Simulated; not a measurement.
# The potential step between two gates: 1T-NiS2 bilayer, AA

Two oppositely charged gates put a neutral stack in a displacement field D. The voltage between them is D/ε₀ times an electrical distance, shorter than the real one because the stack screens.

Set-up. Plane waves with PAW datasets (the program's set soft_2), PBE-D3(BJ); isolated slab, charged sheets 5 Å from the outer atoms behind model barriers, atoms held. Voltages count from the uncharged case.

```tsv
run	D/ε₀ (V/nm)	step in an electron's potential, upper less lower gate (eV)
run 1	−1.810	−1.443
run 2	0.000	0.000
run 3	0.905	0.722
run 4	1.810	1.443
run 5	2.714	2.165
run 6	3.619	?
```

Q: Estimate the withheld value from the rows shown.

A least-squares line through the 5 rows shown has slope 0.7975 and intercept 0.0002; no row lies more than 0.001 eV off it. The size of the slope, 0.798 nm, is the electrical distance; the sheets are 1.684 nm apart, and screening reaches beyond the outer atoms. At 3.619 it gives 0.7975 × 3.619 + 0.0002 = 2.886 eV, beyond the rows fitted. Rounding and scatter of the rows alone allow about ±0.001 eV there.

The run itself gives 2.886 eV: a miss of 0.000 eV, or 0.0 % of the value. Screening stays linear to within 1 % over this range.

Caveats: The gates are model sheets, not atoms.

Measured cost of this study's runs, whether or not they are used above (PBE-D3(BJ), NiS2, 6 atoms, cutoff 420 eV), all on 4 threads of Intel Xeon at 2.50GHz (Skylake/Cascade Lake), shared host:

| run | k-mesh | runs | wall time |
| --- | --- | --- | --- |
| cell relaxation | 12×12×1 | 1 | 1.7 min |
| SCF, bands and DOS | 24×24×1 | 3 | 75 to 83 s each |
| SCF and bands | 24×24×1 | 3 | 79 to 84 s each |

[Logs are printed without paths, hosts, clocks, repeated set-up lines and the standing remarks that a program may print on its own settings, such as how far it seeks lower states.]
